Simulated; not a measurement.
# Calculated records

```
! title: Phonons of LiNb2 in the C11b ordering
! method: DFT LDA, scalar-relativistic, plane waves, PAW
! program: unnamed code
! settings of one run: cutoff 420 eV, 6×6×6 k-mesh, Methfessel-Paxton occupations, smearing width 0.2 eV, 2×2×2 q-mesh
! cost: 7 runs, 2.1 min in all on 4 threads of Arm Neoverse V2, shared host (the runs of this entry)
! notes: The structure was built from a prototype and need not be the compound’s stable phase. The program’s warnings: image ties in doubt and vibrations at or below zero. The structure is a hand-built model.
! phonon run of the rows without a label of their own: LDA, q 2×2×2, k 6×6×6
! softest mode on the q mesh: 62.3 cm⁻¹ at q = (0.5, 0.5, 0.5)
! highest frequency, solved or plainly interpolated: 483 cm⁻¹
CELL_PARAMETERS angstrom
3.32307 0.00000 0.00000
0.00000 3.32307 0.00000
1.66154 1.66154 4.15318
ATOMIC_POSITIONS crystal
Li 0.00000 0.00000 0.00000
Nb 0.65986 0.65986 0.68029
Nb 0.34014 0.34014 0.31971
```

[Logs are printed without paths, hosts, clocks, repeated set-up lines and the standing remarks that a program may print on its own settings, such as how far it seeks lower states.]

[Hosts, paths, dates, database ids (printed as entryN), source tags and the programs' standing remarks are cut or masked in the printed files.]
